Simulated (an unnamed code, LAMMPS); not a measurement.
# A ladder of settings on aqueous NH4+ and HSO4-, 4.9 mol of salt per kg of water at 330 K (179 atoms), part 2 of 3

One fixed geometry of aqueous NH4+ and HSO4-, 4.9 mol of salt per kg of water at 330 K (179 atoms) is solved on a ladder of settings. A setting counts as converged where the r.m.s. difference of forces stays under 1 % of the r.m.s. force.

unnamed code; Kohn-Sham DFT, PBE+D4, PAW (set soft_2), plane waves.

The cell: 61 O, 4 S, 110 H and 4 N. The network of contacts between molecules at the start is that of the classical potential that made the cell. The concentration wasn't checked against solubility and may exceed it. The density was typed from a rule of thumb and may lie off the real one at this temperature. The Brillouin zone is sampled at Γ only, in a cell whose shortest periodic width is 12 Å.

So far. Step 4 (Dispersion D3(BJ)): Forces differ from the reference by 8.1 meV/Å r.m.s., 0.99 % of their size; the pressure by -0.024 GPa.

**5. Support functions low**

The cell is solved in localised support functions.

This step: Kohn-Sham DFT, PBE+D4, PAW (set soft_2), localised support functions (low) (unnamed code).

input.yaml

```yaml
crystal:
  lattice:
    - [11.956, 0.0, 0.0]
    - [0.0, 11.956, 0.0]
    - [0.0, 0.0, 11.956]
  atoms:
    [... the 179 atom lines of step 3 ...]
kpoints:
  mp_grid: { grid: [1, 1, 1] }
hamiltonian:
  xc: pbe
  dispersion: d4
scf:
  occupations: { method: gaussian, width: 0.05 }
  eigensolver: { kind: { support_functions: { accuracy: low } } }
  max_iter: 150
output:
  forces: true
  stress: true
  populations: true
  dos:
    method: { smearing: { sigma: 0.15 } }
    de: 0.1
    projected: { site_lists: { H: [H], "N": ["N"], O: [O], S: [S] } }
  eigenvalues: true
```

The run is started by

```bash
$ dft run input.yaml --threads 8 --pin off --max-ram 15872MiB --backend cpu --events-out ev --progress --plain --runs-dir out
```

Numbers of over 12 decimals in the logs are rounded to 6 here.

What it wrote:

```text
Warning: scf.eigensolver.kind.support_functions: disabling space-group detection — the functions' gradient is summed over unrotated k-points, so no spatial operation reduces the k-mesh or symmetrises the density; time reversal is kept, so that k and −k are solved as one point where they differ and the mesh holds both, and exact exchange and, on two spinor components, a DFT+U term hold to it where the run has them: [...]
settings of this run that can trade accuracy for cost: scf.eigensolver.kind.support_functions; scf.eigensolver.kind.support_functions.accuracy: low [...]
[...]
Crystal: 179 atoms, lattice volume = 1709.062 Å³
Basis set: ecut = 420 eV, 33371 PW (Γ), exchange–correlation on 180×180×180 points (8 copies of the dense FFT grid, shifted against one another)
Bands: 312, of which v1, the nominal top of the filled ones, is band 260 counted from 1 (259 counted from 0)
Symmetry: 1 space group operations
k-points: 1
[...]
SCF iter   1: F=—  HF=-41507.076057 eV  |F-HF|=—  |Δ(HF+E_count)|=         —  Δρ=1.05e-1  dr2=1.60e2  ethr=1.00e-1
[...]
SCF iter  10: F=—  HF=-41524.296691 eV  |F-HF|=—  |Δ(HF+E_count)|=   4.67e-3  Δρ=4.45e-5  dr2=5.06e-5  ethr=8.46e-8  κ⁻¹=3.3e-6(r=7)
SCF iter  11: F=-41524.300040 eV  HF=-41524.300040 eV  |F-HF|=1.95e-7  |Δ(HF+E_count)|=   3.35e-3  Δρ=2.43e-5  dr2=1.44e-5  ethr=9.72e-9
SCF 1 converged in 11 iterations: F = -41524.329118 eV  dr2 = 1.44e-5
[...]
output.dos: on the support functions the solved levels are converged up to 5.589 eV from the Fermi level, so that the curves end at 4.724 eV, below the run's highest bands: a larger scf.n_extra_bands or scf.max_iter (beside forces or a stress its default or more) can extend them
SCF converged after 11 iterations
Stability not checked: this state was not tested for a lower state beside it, because the mixer in use, unlike msr1, does not test its closes by its own steps (another_mixer; see scf.mixing.algorithm and scf.lower_state_search)
Free energy (F): -41524.329118 eV
[...]
Internal energy: -41524.329118 eV  (E = F + TS)
E sigma→0 (E₀):  -41524.329118 eV
Fermi energy:    0.926171 eV
[...]
Σ components = -41524.329118   (vs F -41524.329118, Δ=0.00e0)
--- Forces (eV/Å), atoms counted from 1 ---
  atom   1  O      0.91567373     0.33524832    -1.18457491
  atom   2  S     -0.62360205     2.07226036    -1.26746784
  atom   3  O      0.93595395    -0.51792218     1.05030484
  atom   4  O     -0.76070031    -2.40735092     2.78420455
[...]
atom 179  H     -0.91360782     0.08720613     0.04577771
  max |Σ_I F_I| component: 2.94e-3 eV/Å
--- Stress (GPa, compression-positive) ---
        0.960497       0.389341      -0.294308
        0.389345       1.122747      -0.883172
       -0.294308      -0.883170      -0.737225
  P = ⅓ Tr σ = 0.4487 GPa (4.487 kbar)
--- Band table (eV) ---
[...]
--- Löwdin populations: 179 sites ---
  site symbol       q [e]
     0      O      6.6657
     1      S      3.4881
     2      O      6.6810
[...]
178      H      0.6270
  spilling = 0.013592 (of n_electrons = 520.000000)
[...]
```

Elapsed: 90 s, on 8 threads of Arm Neoverse V1, shared host; peak memory 3.7 GiB; 11 min of CPU time.

The program notes that the band table was not solved further than the SCF left it and it switched symmetry off.

Keys that differ from the reference: support_functions.accuracy = "low" and scf.max_iter = 150.

Forces differ from the reference by 12 meV/Å r.m.s., 1.4 % of their size, over a tolerance of 1 %; the energy by -5.9 meV/atom and the pressure by -0.076 GPa. It took 90 s and 11 cycles; the reference's time can't be set against it, since the two runs asked for unlike analyses.

**6. Spin polarised**

Spin is switched on, but no starting moments are typed.

This step: Kohn-Sham DFT, PBE+D4, PAW (set soft_2), plane waves (unnamed code).

input.yaml, as its differences from that of step 5:

```diff
@@ -14,4 +14,3 @@
   occupations: { method: gaussian, width: 0.05 }
-  eigensolver: { kind: { support_functions: { accuracy: low } } }
-  max_iter: 150
+  lower_state_search: "off"
 output:
@@ -25 +24,3 @@
   eigenvalues: true
+magnetization:
+  spin_polarized: true
```

What it wrote:

```text
[...]
Crystal: 179 atoms, lattice volume = 1709.062 Å³
Basis set: ecut = 420 eV, 33371 PW (Γ), exchange–correlation on 160×160×160 points (8 copies of the dense FFT grid, shifted against one another)
Bands: 439, of which v1, the nominal top of the filled ones, is band 260 counted from 1 (259 counted from 0)
Symmetry: 1 space group operations
[...]
k-points: 1
[...]
SCF iter   1: F=—  HF=-41591.166325 eV  |F-HF|=—  |Δ(HF+E_count)|=         —  Δρ=6.11e-2 (↑6.11e-2 ↓6.11e-2)  dr2=2.30e2  dr2_m=0.00e0  M=0.000 μB ∫|m|=0.000 μB  β_m=0.30  ethr=3.10e-3  ⟨swp⟩=5.0  Hψ=1908  notcnv=0  defer=110
[...]
spin=Collinear: Resta preconditioning applied to the charge; magnetization (m = ρ↑ − ρ↓) channel mixes plain (no charge-response kernel on spin).
SCF iter   2: F=—  HF=-41534.789135 eV  |F-HF|=—  |Δ(HF+E_count)|=    5.64e1  Δρ=2.91e-2 (↑2.91e-2 ↓2.91e-2)  dr2=4.69e1  dr2_m=0.00e0  M=0.000 μB ∫|m|=0.000 μB  β_m=0.40  ethr=3.10e-3  ⟨swp⟩=3.0  Hψ=773  notcnv=0  defer=172
SCF iter   3: F=—  HF=-41524.112351 eV  |F-HF|=—  |Δ(HF+E_count)|=    1.07e1  Δρ=1.37e-2 (↑1.37e-2 ↓1.37e-2)  dr2=5.83e0  dr2_m=0.00e0  M=0.000 μB ∫|m|=0.000 μB  β_m=0.65  ethr=3.10e-3  ⟨swp⟩=2.0  Hψ=711  notcnv=0  defer=172
[...]
SCF iter  11: F=—  HF=-41523.280849 eV  |F-HF|=—  |Δ(HF+E_count)|=   1.19e-6  Δρ=2.04e-6 (↑2.04e-6 ↓2.04e-6)  dr2=2.39e-7  dr2_m=0.00e0  M=0.000 μB ∫|m|=0.000 μB  β_m=0.65  ethr=4.59e-10  ⟨swp⟩=2.0  Hψ=526  notcnv=0  defer=170
SCF iter  12: F=-41523.280849 eV  HF=-41523.280849 eV  |F-HF|=7.32e-9  |Δ(HF+E_count)|=   1.35e-7  Δρ=9.01e-7 (↑9.01e-7 ↓9.01e-7)  dr2=4.44e-8  dr2_m=0.00e0  M=0.000 μB ∫|m|=0.000 μB  ethr=1.92e-11  ⟨swp⟩=17.0  Hψ=3038  notcnv=0
SCF 1 converged in 12 iterations: F = -41523.280849 eV  dr2 = 4.44e-8
[...]
SCF converged after 12 iterations
Magnetization: 0.0000 μB (260.0000 up, 260.0000 down)
Absolute magnetization: 0.0000 μB (∫|ρ↑−ρ↓|)
[...]
Per-site moments (μB) at R_I (Å): [(0.0, 0.400034), (0.0, 0.589152), (0.0, 0.594343), (0.0, 0.589152), (0.0, 0.601026), (0.0, 0.400034), (0.0, 0.417141), (0.0, 0.579807), [...]
Free energy (F): -41523.280849 eV
[...]
Internal energy: -41523.280849 eV  (E = F + TS)
E sigma→0 (E₀):  -41523.280849 eV
Fermi energy:    0.925878 eV
[...]
Σ components = -41523.280849   (vs F -41523.280849, Δ=0.00e0)
--- Forces (eV/Å), atoms counted from 1 ---
  atom   1  O      0.93860572     0.32825009    -1.20051797
  atom   2  S     -0.62296933     2.07406112    -1.26801689
  atom   3  O      0.93751150    -0.51532640     1.05004288
  atom   4  O     -0.76003778    -2.40654301     2.78655783
[...]
atom 179  H     -0.90274756     0.10340273     0.04245867
  max |Σ_I F_I| component: 3.01e-5 eV/Å
--- Stress (GPa, compression-positive) ---
        1.035475       0.386629      -0.296550
        0.386629       1.198559      -0.883494
       -0.296550      -0.883494      -0.661132
  P = ⅓ Tr σ = 0.5243 GPa (5.243 kbar)
--- Band table (eV) ---
[...]
--- Löwdin populations: 179 sites ---
  site symbol       q [e]    m [muB]
     0      O      6.6660     0.0000
     1      S      3.4877     0.0000
     2      O      6.6815     0.0000
[...]
178      H      0.6268     0.0000
  spilling = 0.013568 (of n_electrons = 520.000000)
```

Wall time 24 s (8 threads); peak memory 2.7 GiB.

The program notes that spin was on with no starting moments.

Keys that differ from the reference: magnetization.spin_polarized = true and scf.lower_state_search = "off".

Forces differ from the reference by 0.018 meV/Å r.m.s., 0.0023 % of their size. The run ended on the unpolarised solution; from a start without moments that doesn't show that none is preferred.

The run gave:

```yaml
free_energy: -41523.2808 eV
free_energy_per_atom: -231.9736 eV/atom
scf_cycles: 12
pressure: 0.5243 GPa
r_m_s_force_component: 0.8213 eV/Å
longest_force: 4.663 eV/Å
fermi_energy: 0.9259 eV
spacing_of_highest_filled_and_lowest_empty_level: 4.049 eV
spilling_of_the_projection: 0.01357
```

Length of the force by element and coordination:

```csv
element,coordination,atoms,mean length of the force (eV/Å),spread,least,most
H,all,110,1.13,0.399,0.237,3.46
N,all,4,2.43,1.16,1.00,4.06
O,all,61,1.13,0.965,0.108,4.66
O,1,12,2.48,1.33,0.692,4.66
O,2,49,0.796,0.414,0.108,2.30
S,all,4,3.14,0.802,2.23,4.18
```

Löwdin charges by element and coordination (they lack the spilled electrons, 0.039 e an atom on average):

```csv
element,coordination,atoms,mean charge (e),spread,least,most
H,all,110,0.382,0.0165,0.333,0.412
N,all,4,-0.502,0.0238,-0.536,-0.472
O,all,61,-0.706,0.0266,-0.763,-0.630
O,1,12,-0.732,0.0214,-0.763,-0.681
O,2,49,-0.699,0.0237,-0.739,-0.630
S,all,4,2.53,0.0155,2.51,2.55
```

States in the cell by windows of 1 eV, zero at the Fermi level; the larger projections on atomic orbitals stand beside the total:

```csv
from (eV),to (eV),total up,total down,O p,H s,O s
-18,-14,0.0,0.0,0.0,0.0,0.0
-14,-13,0.9,0.9,0.9,0.2,0.5
-13,-12,2.4,2.4,2.2,0.5,1.2
-12,-11,2.3,2.3,2.6,0.6,0.7
-11,-10,7.6,7.6,8.6,2.7,1.2
-10,-9,22.0,22.0,25.7,11.4,1.2
-9,-8,32.7,32.7,37.0,16.8,1.5
-8,-7,9.3,9.3,11.9,2.9,1.3
-7,-6,11.9,11.9,20.2,1.4,1.4
-6,-5,25.8,25.8,43.1,2.9,3.6
-5,-4,23.6,23.6,41.5,1.5,2.7
-4,-3,33.3,33.3,64.2,0.5,0.8
-3,-2,22.3,22.3,43.8,0.2,0.1
-2,-1,0.8,0.8,1.5,0.0,0.0
-1,1,0.0,0.0,0.0,0.0,0.0
1,2,0.3,0.3,0.0,0.4,0.1
2,3,0.7,0.7,0.1,0.8,0.3
3,4,7.6,7.6,2.2,6.8,2.1
4,5,12.0,12.0,3.1,10.7,2.7
```

Between -26 and -18 eV lie 122 more states.

The levels nearest the highest filled one (over half full), pooled over k-points and spins:

```csv
level less the highest filled one (eV),occupation
-0.185,1
-0.185,1
-0.0879,1
-0.0879,1
0,1
0,1
4.05,0
4.05,0
5.23,0
5.23,0
5.33,0
5.33,0
```

**7. Support functions high**

The cell is solved in localised support functions. Besides, the program derives a nominal cutoff of 631 eV for this run, against the reference's 420.

This step: Kohn-Sham DFT, PBE+D4, PAW (set soft_2), localised support functions (high) (unnamed code).

input.yaml, as its differences from that of step 6:

```diff
@@ -14,3 +14,4 @@
   occupations: { method: gaussian, width: 0.05 }
-  lower_state_search: "off"
+  eigensolver: { kind: { support_functions: { accuracy: high } } }
+  max_iter: 150
 output:
@@ -24,3 +25 @@
   eigenvalues: true
-magnetization:
-  spin_polarized: true
```

What it wrote:

```text
[...]
Warning: basis.ecutwfc = 631 eV, auto-derived: no grid that the accuracy of the support functions lays serves the files at the lower one that their records recommend; a deck with other species or settings can derive another value
[...]
Crystal: 179 atoms, lattice volume = 1709.062 Å³
Basis set: ecut = 631 eV, 61445 PW (Γ), exchange–correlation on 240×240×240 points (8 copies of the dense FFT grid, shifted against one another)
Bands: 312, of which v1, the nominal top of the filled ones, is band 260 counted from 1 (259 counted from 0)
Symmetry: 1 space group operations
k-points: 1
[...]
SCF iter   1: F=—  HF=-41510.614181 eV  |F-HF|=—  |Δ(HF+E_count)|=         —  Δρ=1.06e-1  dr2=1.62e2  ethr=1.00e-1
[...]
SCF iter  18: F=—  HF=-41524.333399 eV  |F-HF|=—  |Δ(HF+E_count)|=   3.18e-4  Δρ=7.94e-7  dr2=2.01e-8  ethr=8.11e-12  κ⁻¹=3.5e-1(r=2)
SCF iter  19: F=-41524.333647 eV  HF=-41524.333647 eV  |F-HF|=1.22e-9  |Δ(HF+E_count)|=   2.48e-4  Δρ=3.34e-7  dr2=2.50e-9  ethr=3.86e-12
SCF 1 converged in 19 iterations: F = -41524.337186 eV  dr2 = 2.50e-9
[...]
SCF converged after 19 iterations
[...]
Free energy (F): -41524.337186 eV
[...]
Internal energy: -41524.337186 eV  (E = F + TS)
E sigma→0 (E₀):  -41524.337186 eV
Fermi energy:    0.925394 eV
[...]
Σ components = -41524.337186   (vs F -41524.337186, Δ=0.00e0)
--- Forces (eV/Å), atoms counted from 1 ---
  atom   1  O      0.91669152     0.33495074    -1.18570287
  atom   2  S     -0.62500453     2.07296354    -1.26751526
  atom   3  O      0.93645585    -0.51851279     1.04964298
  atom   4  O     -0.76023706    -2.40733343     2.78406315
[...]
atom 179  H     -0.91321222     0.08768857     0.04523195
  max |Σ_I F_I| component: 9.48e-4 eV/Å
--- Stress (GPa, compression-positive) ---
        0.959385       0.388948      -0.294315
        0.388948       1.121512      -0.883477
       -0.294314      -0.883476      -0.738263
  P = ⅓ Tr σ = 0.4475 GPa (4.475 kbar)
--- Band table (eV) ---
[...]
--- Löwdin populations: 179 sites ---
  site symbol       q [e]
     0      O      6.6655
     1      S      3.4882
     2      O      6.6810
[...]
178      H      0.6270
  spilling = 0.013593 (of n_electrons = 520.000000)
[...]
```

Run time: 5.9 min. Hardware: 8 threads; peak memory 10 GiB; 46 min of CPU time.

Keys that differ from the reference: support_functions.accuracy = "high" and scf.max_iter = 150.

Forces differ from the reference by 12 meV/Å r.m.s., 1.4 % of their size, over a tolerance of 1 %; the energy by -5.9 meV/atom and the pressure by -0.077 GPa. It took 5.9 min and 19 cycles; the reference's time can't be set against it, since the two runs asked for unlike analyses.

**8. Functional BLYP+D4**

BLYP pairs Becke exchange with LYP correlation, a common choice for molecules and liquids; it tends to underbind solids.

This step: Kohn-Sham DFT, BLYP+D4, PAW (set soft_2), plane waves (unnamed code).

input.yaml, the sections that differ from step 7:

```yaml
hamiltonian:
  xc: blyp
  dispersion: d4
scf:
  occupations: { method: gaussian, width: 0.05 }
output:
  forces: true
  stress: true
  populations: intrinsic
  dos:
    method: { smearing: { sigma: 0.08 } }
    de: 0.1
    projected: { site_lists: { H: [H], "N": ["N"], O: [O], S: [S] } }
  eigenvalues: true
# crystal, kpoints: as in step 7
```

What it wrote:

```text
Engine: dft, aarch64-unknown-linux-gnu
Pseudopotentials: kind: paw
Pseudopotential: O, paw, valence charge 6, recommended cutoff 420 eV (normal), O.paw
Pseudopotential: S, paw, valence charge 6, recommended cutoff 420 eV (normal), S.paw
Pseudopotential: H, paw, valence charge 1, recommended cutoff 420 eV (normal), H.paw
Pseudopotential: N, paw, valence charge 5, recommended cutoff 420 eV (normal), N.paw
[... 8 lines on functional and potentials left out ...]
Crystal: 179 atoms, lattice volume = 1709.062 Å³
Basis set: ecut = 420 eV, 33371 PW (Γ), exchange–correlation on 160×160×160 points (8 copies of the dense FFT grid, shifted against one another)
Bands: 439, of which v1, the nominal top of the filled ones, is band 260 counted from 1 (259 counted from 0)
Symmetry: 1 space group operations
Space group: P1 (ITA 1), of the structure as read, at distance tolerance 1.2e-4 Å
k-points: 1
[... 12 lines on functional and potentials left out ...]
Initial density: superposition of atomic densities (neutral atoms: chi_scale 0, normalization atom), corrected by the library's trained network
Initial wavefunctions: pseudopotential atomic-orbital guess
Functional: x = b88, c = lyp
SCF iter   1: F=—  HF=-44790.078672 eV  |F-HF|=—  |Δ(HF+E_count)|=         —  Δρ=2.99e-1  dr2=1.13e3  ethr=1.77e-3  ⟨swp⟩=24.0  Hψ=5136  notcnv=0  defer=150
preconditioner: auto → LDOS  [metal: Δε(μ)=0.026 eV  Ē_g=16.811 eV  σ=0.050 eV  W_gap=0.28  n_scr=340 (ndim 8)  ℏωp=20.0 eV  f_vac=0.241  D(μ)=68.50/eV (n_scr^D=586)  β→1.0]
SCF iter   2: F=—  HF=-94376.700654 eV  |F-HF|=—  |Δ(HF+E_count)|=    4.96e4  Δρ=8.99e-1  dr2=8.97e3  ethr=1.77e-3  ⟨swp⟩=46.0  Hψ=21694  notcnv=181  defer=175  recentre
SCF iter   3: F=—  HF=-57280.028589 eV  |F-HF|=—  |Δ(HF+E_count)|=    3.71e4  Δρ=4.12e-1  dr2=1.57e3  ethr=1.77e-3  ⟨swp⟩=46.0  Hψ=23597  notcnv=72  defer=175
SCF iter   4: F=—  HF=-42178.064192 eV  |F-HF|=—  |Δ(HF+E_count)|=    1.51e4  Δρ=2.82e-1  dr2=3.34e3  ethr=1.77e-3  ⟨swp⟩=46.0  Hψ=7983  notcnv=1  defer=179
SCF iter   5: F=—  HF=-41788.377414 eV  |F-HF|=—  |Δ(HF+E_count)|=    3.90e2  Δρ=1.53e-1  dr2=2.98e2  ethr=1.77e-3  ⟨swp⟩=14.0  Hψ=2660  notcnv=0  defer=177
SCF iter   6: F=—  HF=-41727.318345 eV  |F-HF|=—  |Δ(HF+E_count)|=    6.11e1  Δρ=1.14e-1  dr2=1.70e2  ethr=1.77e-3  ⟨swp⟩=11.0  Hψ=1225  notcnv=0  defer=178
SCF iter   7: F=—  HF=-41690.120302 eV  |F-HF|=—  |Δ(HF+E_count)|=    3.72e1  Δρ=7.83e-2  dr2=8.21e1  ethr=1.77e-3  ⟨swp⟩=10.0  Hψ=1114  notcnv=0  defer=178
SCF iter   8: F=—  HF=-41673.168099 eV  |F-HF|=—  |Δ(HF+E_count)|=    1.70e1  Δρ=5.41e-2  dr2=3.92e1  ethr=1.77e-3  ⟨swp⟩=7.0  Hψ=955  notcnv=0  defer=179
SCF iter   9: F=—  HF=-41692.903520 eV  |F-HF|=—  |Δ(HF+E_count)|=    1.97e1  Δρ=9.18e-2  dr2=8.01e1  ethr=1.77e-3  ⟨swp⟩=14.0  Hψ=2229  notcnv=0  defer=173
SCF iter  10: F=—  HF=-41777.371292 eV  |F-HF|=—  |Δ(HF+E_count)|=    8.45e1  Δρ=1.48e-1  dr2=2.07e2  ethr=1.77e-3  ⟨swp⟩=17.0  Hψ=5103  notcnv=0  defer=178  recentre
[...]
SCF iter  21: F=—  HF=-61092.271861 eV  |F-HF|=—  |Δ(HF+E_count)|=    6.67e3  Δρ=2.79e-1  dr2=4.86e2  ethr=1.77e-3  ⟨swp⟩=19.0  Hψ=6462  notcnv=0  defer=174
[...]
SCF iter  23: F=—  HF=-69357.786241 eV  |F-HF|=—  |Δ(HF+E_count)|=    1.93e4  Δρ=4.37e-1  dr2=1.76e3  ethr=1.77e-3  ⟨swp⟩=46.0  Hψ=10721  notcnv=0  defer=178  recentre
[...]
SCF iter  26: F=—  HF=-48222.263320 eV  |F-HF|=—  |Δ(HF+E_count)|=    5.91e3  Δρ=1.98e-1  dr2=2.46e2  ethr=1.77e-3  ⟨swp⟩=17.0  Hψ=6412  notcnv=0  defer=176
SCF iter  27: F=—  HF=-47397.049965 eV  |F-HF|=—  |Δ(HF+E_count)|=    8.25e2  Δρ=2.80e-1  dr2=5.09e2  ethr=1.77e-3  ⟨swp⟩=32.0  Hψ=12715  notcnv=0  defer=176
SCF iter  28: F=—  HF=-51464.959858 eV  |F-HF|=—  |Δ(HF+E_count)|=    4.07e3  Δρ=2.38e-1  dr2=3.59e2  ethr=1.77e-3  ⟨swp⟩=22.0  Hψ=8786  notcnv=0  defer=176
SCF iter  29: F=—  HF=-46387.815930 eV  |F-HF|=—  |Δ(HF+E_count)|=    5.08e3  Δρ=3.40e-1  dr2=8.24e2  ethr=1.77e-3  ⟨swp⟩=26.0  Hψ=6882  notcnv=0  defer=172  recentre
SCF iter  30: F=—  HF=-46898.979987 eV  |F-HF|=—  |Δ(HF+E_count)|=    5.11e2  Δρ=1.86e-1  dr2=2.04e2  ethr=1.77e-3  ⟨swp⟩=18.0  Hψ=6416  notcnv=0  defer=175
Error: SIGTERM received: cancelled by the caller after 30 completed SCF iterations
```

Wall time 3.2 min (8 threads); peak memory 2.4 GiB.

Residual by cycle:

cycle, log10 residual and a bar from the least value:
```
        1        3.1 #####################
        4        3.5 ##############################
        6        2.2 ######
        9        1.9 
       12        2.7 ##############
       14        2.8 ################
       17        2.6 ############
       19        2.3 #######
       22        2.7 ##############
       25        2.4 ##########
       27        2.7 ###############
       30        2.3 ########
```

The run was cut off at its time limit.

After 30 cycles the residual stands at 204.

The program's message: “Error: SIGTERM received: cancelled by the caller after 30 completed SCF iterations”

The SCF had stalled; other mixing or a wider smearing would be the next things to try.

(Continued in part 3 of 3.)

[Logs are printed without paths, hosts, clocks, repeated set-up lines and the standing remarks that a program may print on its own settings, such as how far it seeks lower states.]

[Hosts, paths, dates, database ids (printed as entryN), source tags and the programs' standing remarks are cut or masked in the printed files.]
